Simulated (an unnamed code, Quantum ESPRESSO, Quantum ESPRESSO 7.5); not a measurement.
**1T-BiSCl, 1 layer: capacitance across a vacuum gap**

How does the Fermi level of 1T-BiSCl, 1 layer move as charge is added against a counter-electrode?

Calculated with Quantum ESPRESSO 7.5; plane-wave DFT, PBE, GBRV ultrasoft pseudopotentials (geometry by the unnamed code with PAW datasets; geometry under PBE).

## (1) Set-up

The cell holds 3 atoms: 1 Cl, 1 Bi and 1 S. Cell: a = 4.080 Å, b = 4.080 Å, c = 18.809 Å, α = 90.0°, β = 90.0°, γ = 120.0°. It derives from BiSCl. Vacuum lies along c.

This sheet is a model structure: its symmetry is held, and its stability is not tested here.

## (2) Geometry from the unnamed code

The geometry comes first, from a plane-wave PAW code, so that the later runs on this slab share one structure.

Contents of input.yaml:

```yaml
crystal:
  lattice:
    - [4.07975, 0.0, 0.0]
    - [-2.039875, 3.5331671411, 0.0]
    - [0.0, 0.0, 18.8092341179]
  atoms:
    - { symbol: Cl, position: [0.6666666667, 0.3333333333, 0.4253230062] }
    - { symbol: Bi, position: [0.0, 0.0, 0.5020184883] }
    - { symbol: S, position: [0.3333333333, 0.6666666667, 0.5746769938] }
kpoints:
  mp_grid: { grid: [12, 12, 1] }
hamiltonian:
  xc: pbe
scf:
  occupations: { method: fermi_dirac, width: 0.05 }
  convergence: { dr2_threshold: 1.0e-08 }
efield:
  axis: 3
  dipole_correction: true
  ramp_position: 0.97
  ramp_width: 0.04
relax:
  f_tol: 0.01
  cell: { fix: [c, alpha, beta] }
output:
  write_potential: true
  write_density: true
  volumetric_format: npy
```

Run with:

```console
dft run input.yaml --threads 4 --pin off --max-ram 8192MiB --backend cpu --events-out ev --progress --plain --runs-dir out
```

Numbers of over 12 decimals in the logs are rounded to 6 here.

What it wrote:

```text
Warning: relax.cell: scf.convergence.dr2_threshold = 1e-8 eV is looser than the 3e-10 eV advised for a relaxation that steers and ends on the stress (1e-10 eV for each atom of the cell: 3). What an SCF threshold leaves in a stress goes as its square root, and in the free energy as the threshold itself, and one threshold admits the most on a small cell: [figures from the program's tests cut] Set scf.convergence.dr2_threshold to 3e-10 eV or tighter. The threshold is an SCF's pass mark: one that does not reach it within its budget of iterations ends unconverged, or closes short of it on a stop that the run arms, and scf.convergence.dr2_threshold's page says what that costs each kind of run
Engine: dft, aarch64-unknown-linux-gnu
Pseudopotentials: kind: paw
Pseudopotential: Cl, paw, valence charge 7, recommended cutoff 420 eV (normal), Cl.paw
Pseudopotential: Bi, paw, valence charge 15, recommended cutoff 420 eV (normal), Bi.paw
Pseudopotential: S, paw, valence charge 6, recommended cutoff 420 eV (normal), S.paw
Functional definition: PBE
  parameter kappa = 0.804
  parameter beta = 0.066725
  exchange = pbe_x(kappa = kappa, mu = beta*pi^2/3)
  correlation = pbe_c(beta = beta)
Crystal: 3 atoms, lattice volume = 271.125 Å³
Basis set: ecut = 420 eV, 5271 PW (Γ), exchange–correlation on 60×60×256 points (8 copies of the dense FFT grid, shifted against one another)
Bands: 18, of which v1, the nominal top of the filled ones, is band 14 counted from 1 (13 counted from 0)
Symmetry: 6 space group operations
Space group: P3m1 (ITA 156), of the structure as read, at distance tolerance 6.5e-5 Å
k-points: 19 of 144 (time reversal used)
Non-local potential: Cl, projectors of the file, l = 0: 2, l = 1: 2, l = 2: 2
Non-local potential: Bi, projectors of the file, l = 0: 2, l = 1: 2, l = 2: 2, l = 3: 2
Non-local potential: S, projectors of the file, l = 0: 2, l = 1: 2, l = 2: 2
PAW form: soft (Blöchl's): semilocal exchange-correlation on the pseudo side does not see the compensation charge
PAW one-centre angular grid: Cl, 110 points (default); XC on 64 Gauss nodes
PAW one-centre angular grid: Bi, 590 points (default); XC on 64 Gauss nodes
PAW one-centre angular grid: S, 110 points (default); XC on 64 Gauss nodes
Initial density: superposition of atomic densities (neutral atoms: chi_scale 0, normalization atom), corrected by the library's trained network
Initial wavefunctions: pseudopotential atomic-orbital guess
Functional: x = pbe(κ = 0.804, μ = 0.219515), c = pbe(β = 0.066725)
SCF iter   1: F=—  HF=-14379.805739 eV  |F-HF|=—  |Δ(HF+E_count)|=         —  Δρ=7.49e-4  dr2=1.20e-2  ethr=1.77e-3  p=-0.011 e·Å  D=-7.47e-3 V/Å  ΔV_dip=0.14 eV  dr2_dipole=5.48e-3  V_vac-E_F(+/−)=5.79/5.65 eV  ⟨swp⟩=8.1  Hψ=2178  notcnv=0
efield: sawtooth ramp at fractional position 0.9700 (set: `efield.ramp_position`, or a place that a band, a saddle search or an elastic batch's reference lends), width 0.0400; the density the first Hamiltonian is built on has a dipole p = -0.011 e·Å; the dipole correction subtracts the counter field D = -7.47e-3 V/Å, which shifts the + side's vacuum level by +0.14 eV against the − side's; the planar-averaged density in the ramp window peaks in size at 5.3e-6 e/Å³
preconditioner: auto → Resta (q_TF=auto, 1.869 Å⁻¹)  ε∞=1.9  [insulator: Δε(μ)=1.526 eV  Ē_g=10.119 eV  σ=0.050 eV  W_gap=1.00  n_scr=28 (ndim 8)  ℏωp=9.6 eV  f_vac=0.674  D(μ)=0.00/eV (n_scr^D=0)  ε∞_Penn≈1.9  vacuum switching on, ρ_ref=7.4e-3 e/Å³]
SCF iter   2: F=—  HF=-14379.807569 eV  |F-HF|=—  |Δ(HF+E_count)|=   1.83e-3  Δρ=1.24e-3  dr2=1.92e-2  ethr=4.28e-5  p=-0.049 e·Å  D=-3.29e-2 V/Å  ΔV_dip=0.62 eV  dr2_dipole=2.32e-3  V_vac-E_F(+/−)=6.01/5.39 eV  ⟨swp⟩=3.4  Hψ=881  notcnv=0
SCF iter   3: F=—  HF=-14379.805361 eV  |F-HF|=—  |Δ(HF+E_count)|=   2.21e-3  Δρ=3.42e-4  dr2=1.58e-3  ethr=4.28e-5  p=-0.038 e·Å  D=-2.54e-2 V/Å  ΔV_dip=0.48 eV  dr2_dipole=6.34e-4  V_vac-E_F(+/−)=5.95/5.48 eV  ⟨swp⟩=2.4  Hψ=504  notcnv=0
SCF iter   4: F=—  HF=-14379.805324 eV  |F-HF|=—  |Δ(HF+E_count)|=   3.63e-5  Δρ=1.27e-4  dr2=6.94e-5  ethr=5.65e-6  p=-0.047 e·Å  D=-3.16e-2 V/Å  ΔV_dip=0.59 eV  dr2_dipole=2.37e-5  V_vac-E_F(+/−)=6.01/5.41 eV  ⟨swp⟩=1.4  Hψ=366  notcnv=0
SCF iter   5: F=—  HF=-14379.805349 eV  |F-HF|=—  |Δ(HF+E_count)|=   2.51e-5  Δρ=4.66e-5  dr2=5.60e-6  ethr=2.48e-7  p=-0.051 e·Å  D=-3.39e-2 V/Å  ΔV_dip=0.64 eV  dr2_dipole=4.94e-7  V_vac-E_F(+/−)=6.04/5.40 eV  ⟨swp⟩=2.1  Hψ=482  notcnv=0
SCF iter   6: F=—  HF=-14379.805432 eV  |F-HF|=—  |Δ(HF+E_count)|=   8.26e-5  Δρ=1.24e-5  dr2=4.01e-7  ethr=2.00e-8  p=-0.052 e·Å  D=-3.45e-2 V/Å  ΔV_dip=0.65 eV  dr2_dipole=2.47e-10  V_vac-E_F(+/−)=6.04/5.39 eV  ⟨swp⟩=2.1  Hψ=497  notcnv=0
SCF iter   7: F=—  HF=-14379.805432 eV  |F-HF|=—  |Δ(HF+E_count)|=   2.56e-7  Δρ=3.22e-6  dr2=2.81e-8  ethr=1.43e-9  p=-0.052 e·Å  D=-3.46e-2 V/Å  ΔV_dip=0.65 eV  dr2_dipole=1.20e-10  V_vac-E_F(+/−)=6.04/5.39 eV  ⟨swp⟩=2.0  Hψ=491  notcnv=0
SCF iter   8: F=-14379.805432 eV  HF=-14379.805432 eV  |F-HF|=4.88e-9  |Δ(HF+E_count)|=   3.78e-8  Δρ=8.82e-7  dr2=1.34e-9  ethr=3.57e-11  p=-0.052 e·Å  D=-3.46e-2 V/Å  ΔV_dip=0.65 eV  dr2_dipole=3.93e-11  V_vac-E_F(+/−)=6.04/5.39 eV  ⟨swp⟩=10.0  Hψ=2596  notcnv=0
SCF 1 converged in 8 iterations: F = -14379.805432 eV  dr2 = 1.34e-9
  greatest PAW one-centre occupation: 0.990 electrons in one spin orbital (limit 2), on the Bi atom at site 1 (counted from 0), in its partial waves of l = 2
relax step   1: F+E_penalty+E_count = -14379.80543226 eV  Δ(F+E_penalty+E_count) = +0.000e0 eV  max|allowed force component| = 1.562e0 eV/Å  Δτ_max = 0.0000 Å  P = +1.593 GPa  Ω = 271.125 Å³  fix = [c, alpha, beta]  reactions: c +1.700 GPa  (8 SCF iters, accepted)
Crystal: 3 atoms, lattice volume = 274.766 Å³
Basis set: ecut = 420 eV, 5331 PW (Γ), exchange–correlation on 60×60×256 points (8 copies of the dense FFT grid, shifted against one another)
Initial density: handed on by an earlier stage of this run
Initial wavefunctions: those handed on with the density
iter 1 solved again at ethr=1.25e-3 eV; its pass at ethr=3.10e-3 eV (dr2=3.50e-1 eV) is discarded
SCF iter   1: F=—  HF=-14380.114313 eV  |F-HF|=—  |Δ(HF+E_count)|=         —  Δρ=4.14e-3  dr2=3.52e-1  ethr=1.25e-3  p=-0.053 e·Å  D=-3.46e-2 V/Å  ΔV_dip=0.65 eV  dr2_dipole=8.47e-2  V_vac-E_F(+/−)=5.96/5.31 eV  ⟨swp⟩=1.0  Hψ=2428  notcnv=0
[...]
SCF iter   6: F=—  HF=-14380.051102 eV  |F-HF|=—  |Δ(HF+E_count)|=   4.08e-5  Δρ=1.47e-5  dr2=5.67e-7  ethr=3.19e-8  p=0.017 e·Å  D=1.11e-2 V/Å  ΔV_dip=-0.21 eV  dr2_dipole=1.10e-8  V_vac-E_F(+/−)=5.81/6.02 eV  ⟨swp⟩=2.1  Hψ=496  notcnv=0
SCF iter   7: F=—  HF=-14380.051102 eV  |F-HF|=—  |Δ(HF+E_count)|=   5.09e-7  Δρ=2.30e-6  dr2=1.64e-8  ethr=2.03e-9  p=0.017 e·Å  D=1.12e-2 V/Å  ΔV_dip=-0.21 eV  dr2_dipole=3.58e-10  V_vac-E_F(+/−)=5.81/6.02 eV  ⟨swp⟩=2.1  Hψ=492  notcnv=0
SCF iter   8: F=-14380.051102 eV  HF=-14380.051102 eV  |F-HF|=2.16e-10  |Δ(HF+E_count)|=   2.32e-8  Δρ=8.77e-7  dr2=2.63e-9  ethr=3.57e-11  p=0.017 e·Å  D=1.12e-2 V/Å  ΔV_dip=-0.21 eV  dr2_dipole=5.67e-12  V_vac-E_F(+/−)=5.81/6.02 eV  ⟨swp⟩=9.9  Hψ=2449  notcnv=0
SCF 3 converged in 8 iterations: F = -14380.051102 eV  dr2 = 2.63e-9
relax step   3: F+E_penalty+E_count = -14380.05110244 eV  Δ(F+E_penalty+E_count) = -2.848e-3 eV  max|allowed force component| = 2.269e-1 eV/Å  Δτ_max = 0.0615 Å  P = -0.187 GPa  Ω = 270.531 Å³  energy of the carried Pulay correction = +2.247e-5 eV  fix = [c, alpha, beta]  reactions: c -0.188 GPa  (8 SCF iters, accepted)
[...]
relax step   4: F+E_penalty+E_count = -14380.05481397 eV  Δ(F+E_penalty+E_count) = -3.712e-3 eV  max|allowed force component| = 1.541e-2 eV/Å  Δτ_max = 0.0210 Å  P = -0.050 GPa  Ω = 270.780 Å³  energy of the carried Pulay correction = +1.305e-5 eV  fix = [c, alpha, beta]  reactions: c -0.016 GPa  (7 SCF iters, accepted)
[...]
relax step   5: F+E_penalty+E_count = -14380.05495971 eV  Δ(F+E_penalty+E_count) = -1.457e-4 eV  max|allowed force component| = 4.077e-3 eV/Å  Δτ_max = 0.0002 Å  P = -0.025 GPa  Ω = 270.389 Å³  energy of the carried Pulay correction = +2.786e-5 eV  fix = [c, alpha, beta]  reactions: c +0.001 GPa  (5 SCF iters, accepted)
Initial wavefunctions: pseudopotential atomic-orbital guess (no wavefunctions were taken with the density)
iter 1 solved again at ethr=1.21e-6 eV; its pass at ethr=3.10e-3 eV (dr2=3.40e-4 eV) is discarded
SCF iter   1: F=—  HF=-14380.054903 eV  |F-HF|=—  |Δ(HF+E_count)|=         —  Δρ=2.25e-6  dr2=7.96e-9  ethr=1.21e-6  p=0.022 e·Å  D=1.49e-2 V/Å  ΔV_dip=-0.28 eV  dr2_dipole=5.33e-10  V_vac-E_F(+/−)=5.78/6.06 eV  ⟨swp⟩=4.0  Hψ=3145  notcnv=0
efield: sawtooth ramp at fractional position 0.9700 (set: `efield.ramp_position`, or a place that a band, a saddle search or an elastic batch's reference lends), width 0.0400; the density the first Hamiltonian is built on has a dipole p = 0.022 e·Å; the dipole correction subtracts the counter field D = 1.49e-2 V/Å, which shifts the + side's vacuum level by -0.28 eV against the − side's; the planar-averaged density in the ramp window peaks in size at 2.0e-6 e/Å³
eigensolver tolerance schedule: the retry pair's looser diagonalisation over-reported the residual by 42717.96 of it (diagonalisation noise at an unbounded share of the residual, at the tolerance the schedule requests for it); recorded, not acted on — ethr = c·dr2/N_el stays at c = 1.0e-1
preconditioner: auto → Resta (q_TF=auto, 1.870 Å⁻¹)  ε∞=2.0  [insulator: Δε(μ)=1.808 eV  Ē_g=9.629 eV  σ=0.050 eV  W_gap=1.00  n_scr=28 (ndim 8)  ℏωp=9.6 eV  f_vac=0.658  D(μ)=0.00/eV (n_scr^D=0)  ε∞_Penn≈2.0  vacuum switching on, ρ_ref=6.7e-3 e/Å³]
SCF iter   2: F=—  HF=-14380.054933 eV  |F-HF|=—  |Δ(HF+E_count)|=   3.00e-5  Δρ=1.46e-6  dr2=5.22e-9  ethr=2.84e-11  p=0.022 e·Å  D=1.49e-2 V/Å  ΔV_dip=-0.28 eV  dr2_dipole=5.12e-10  V_vac-E_F(+/−)=5.78/6.06 eV  ⟨swp⟩=16.4  Hψ=3657  notcnv=0
SCF iter   3: F=-14380.054933 eV  HF=-14380.054933 eV  |F-HF|=1.27e-11  |Δ(HF+E_count)|=  3.24e-10  Δρ=9.87e-7  dr2=1.88e-9  ethr=1.87e-11  p=0.022 e·Å  D=1.49e-2 V/Å  ΔV_dip=-0.28 eV  dr2_dipole=1.59e-10  V_vac-E_F(+/−)=5.78/6.06 eV  ⟨swp⟩=6.9  Hψ=2128  notcnv=0
SCF 6 converged in 3 iterations: F = -14380.054933 eV  dr2 = 1.88e-9
relax step   6: F+E_penalty+E_count = -14380.05493325 eV  Δ(F+E_penalty+E_count) = +2.646e-5 eV  max|allowed force component| = 4.104e-3 eV/Å  Δτ_max = 0.0000 Å  P = -0.025 GPa  Ω = 270.389 Å³  fix = [c, alpha, beta]  reactions: c +0.001 GPa  stress off target by 3.81e-2 GPa on what of the cell is left free  SCF on the basis re-selected at this cell (its energy is not comparable with the rows above)  (3 SCF iters)
basis re-selected at this cell: Δ(F+E_penalty+E_count) = +2.646e-5 eV, ΔP = -0.001 GPa vs the last step (what re-selecting the basis moved, of the pressure what is left beyond the Pulay correction that the steps carried, after the strain that the cell walked since its last selection, with what the two solves' SCF thresholds leave and, on support functions, any second-order correction that the steps lacked; it is no m [...]
WARN: The output density's exchange-correlation potential varies sharply where the density is thin. Do not read a vacuum level from v_tot or v_xc, or from such a field of the output density. On a cell that repeats whose density bears no net charge and no dipole along the vacuum's axis use v_es (v_loc + v_h of the components); under efield.dipole_correction with no amplitude use v_es + v_field, which holds any externa [...]
SCF converged after 3 iterations
Free energy (F): -14380.054933 eV
Harris-Foulkes:  -14380.054933 eV  (|F-HF|=1.27e-11)
Internal energy: -14380.054933 eV  (E = F + TS)
E sigma→0 (E₀):  -14380.054933 eV
Fermi energy:    -2.218061 eV
Dipole field:    D = 0.014853 V/Å  (p = 0.022195 e·Å, saw-weighted, corrected)
Work function:   Φ+ = 5.7791 eV   Φ− = 6.0584 eV
Levels:          The Fermi level and band energies are counted from a zero that moves with the ramp; work functions are not
--- Per-component energies (eV) ---
  E_band       = -403.259671
  E_kinetic    = 566.071910
  E_local      = -11269.722634  (includes V_loc(G=0)·N_el)
  E_nonlocal   = 619.679340
  E_hartree    = 5160.449222
  E_xc         = -355.338679
  E_vxc        = -353.000230  (∫ρ·V_xc dr)
  E_paw        = -11921.780091  (= ΣΔE_a)
  E_vpaw       = -287.112307  (= ΣTr[D̂ρ^β])
  E_aug_tail   = -0.000331  (compensation charges beyond the density's cutoff)
  E_efield     = 0.000165  (sawtooth field / dipole correction)
  E_vefield    = -0.073811  (∫n·V_field dr)
  E_ewald      = 2820.586164
  E_smearing   = -0.000000  (= −TS)
  E_closure    = 0.000000  (closes the sum)
  Σ components = -14380.054933   (vs F -14380.054933, Δ=0.00e0)
--- Forces (eV/Å), atoms counted from 1 ---
  atom   1  Cl     0.00000000     0.00000000    -0.00221391
  atom   2  Bi     0.00000000     0.00000000     0.00410255
  atom   3  S      0.00000000    -0.00000000    -0.00189332
  max |Σ_I F_I| component: 4.67e-6 eV/Å
--- Stress (GPa, compression-positive) ---
       -0.038104       0.000000      -0.000000
        0.000000      -0.038104      -0.000000
       -0.000000      -0.000000       0.000680
  P = ⅓ Tr σ = -0.0252 GPa (-0.252 kbar)
--- Band table (eV; the first three rows and the last of 19) ---
  k-point 0: bands = [... 10 lower, -4.9373, -4.1205, -4.1205, -3.4736, -1.3932, 0.1163, 0.1163, 3.0771]
  k-point 1: bands = [... 10 lower, -4.8982, -4.3334, -4.1455, -3.3103, -1.1338, 0.0682, 0.2232, 3.1856]
  k-point 2: bands = [... 10 lower, -5.1599, -4.4404, -4.2066, -3.2065, -0.7195, 0.2196, 0.4859, 3.4072]
  k-point 18: bands = [... 10 lower, -6.2626, -4.6751, -4.2816, -3.4503, 0.7350, 1.1021, 1.4005, 4.7989]
--- Relaxed structure (5 steps of the walk, 5 accepted, 1 SCFs on fresh bases) ---
  F+E_penalty+E_count = -14380.05493325 eV   max|allowed force component| = 4.104e-3 eV/Å   (the final SCF, on the basis selected at the relaxed cell)
  cell:  # Å, volume = 270.3887 Å³
    - [4.074210, 0.0, 0]
    - [-2.037105, 3.528369, 0]
    - [0, 0, 18.8092341179]
  atoms:
    - { symbol: Cl, position: [0.666667, 0.333333, 0.413244] }
    - { symbol: Bi, position: [2.7487085527449584e-18, 0, 0.506669] }
    - { symbol: S, position: [0.333333, 0.666667, 0.582106] }
```

It took 11 s on 4 threads of Arm Neoverse V2, shared host; peak memory 0.56 GiB.

Relaxation path:

| step | energy less that of the first step (eV) | largest force component (eV/Å) | pressure (GPa) | volume (Å³) |
| --- | --- | --- | --- | --- |
| 1 | 0.0000 | 1.5618 | 1.59 | 271.12 |
| 2 | -0.2428 | 0.1892 | 0.02 | 274.77 |
| 3 | -0.2457 | 0.2269 | -0.19 | 270.53 |
| 4 | -0.2494 | 0.0154 | -0.05 | 270.78 |
| 5 | -0.2495 | 0.0041 | -0.02 | 270.39 |
| 6* | -0.2495 | 0.0041 | -0.03 | 270.39 |

Relaxation steps marked * repeat the geometry before them on a plane-wave basis chosen anew for their cell, so energy and pressure can jump there.

Forces are held to the 6 operations that the run works with; a distortion that breaks them can't arise in this run.

| cell as run | before | after | change |
| --- | --- | --- | --- |
| a (Å) | 4.080 | 4.074 | -0.1 % |
| b (Å) | 4.080 | 4.074 | -0.1 % |

The atoms that moved most (Å, along periodic axes as changes of fractional coordinates times the final cell, across vacuum about the mean position):

| atom | dx | dy | dz | length |
| --- | --- | --- | --- | --- |
| Cl1 | 0.000 | 0.000 | -0.227 | 0.227 |
| S3 | 0.000 | 0.000 | 0.140 | 0.140 |
| Bi2 | 0.000 | 0.000 | 0.087 | 0.087 |

Final coordinates:

```xyz
3
Lattice="4.0742 0.0000 0.0000 -2.0371 3.5284 0.0000 0.0000 0.0000 18.8092" Properties=species:S:1:pos:R:3
Cl    2.0371    1.1761    7.7728
Bi    0.0000    0.0000    9.5301
S     0.0000    2.3522   10.9490
```

Read from the output:

| Quantity | Value |
| --- | --- |
| free energy | -14380.0549 eV |
| Fermi energy | -2.218 eV |
| gap by band count | 1.808 eV |
| symmetry operations | 6 |
| dipole along the normal | 0.02219 e·Å |
| vacuum level at the upper face over a Fermi level inside the gap | 5.779 eV |
| vacuum level at the lower face over a Fermi level inside the gap | 6.058 eV |

(Continued in part 2 of 5.)

[Logs are printed without paths, hosts, clocks, repeated set-up lines and the standing remarks that a program may print on its own settings, such as how far it seeks lower states.]

[Hosts, paths, dates, database ids (printed as entryN), source tags and the programs' standing remarks are cut or masked in the printed files.]

[Maps of the electrostatic potential energy from the unnamed code leave out the sawtooth potential of an applied field or a dipole correction, so their vacuum need not be flat; planar profiles and work functions include it.]
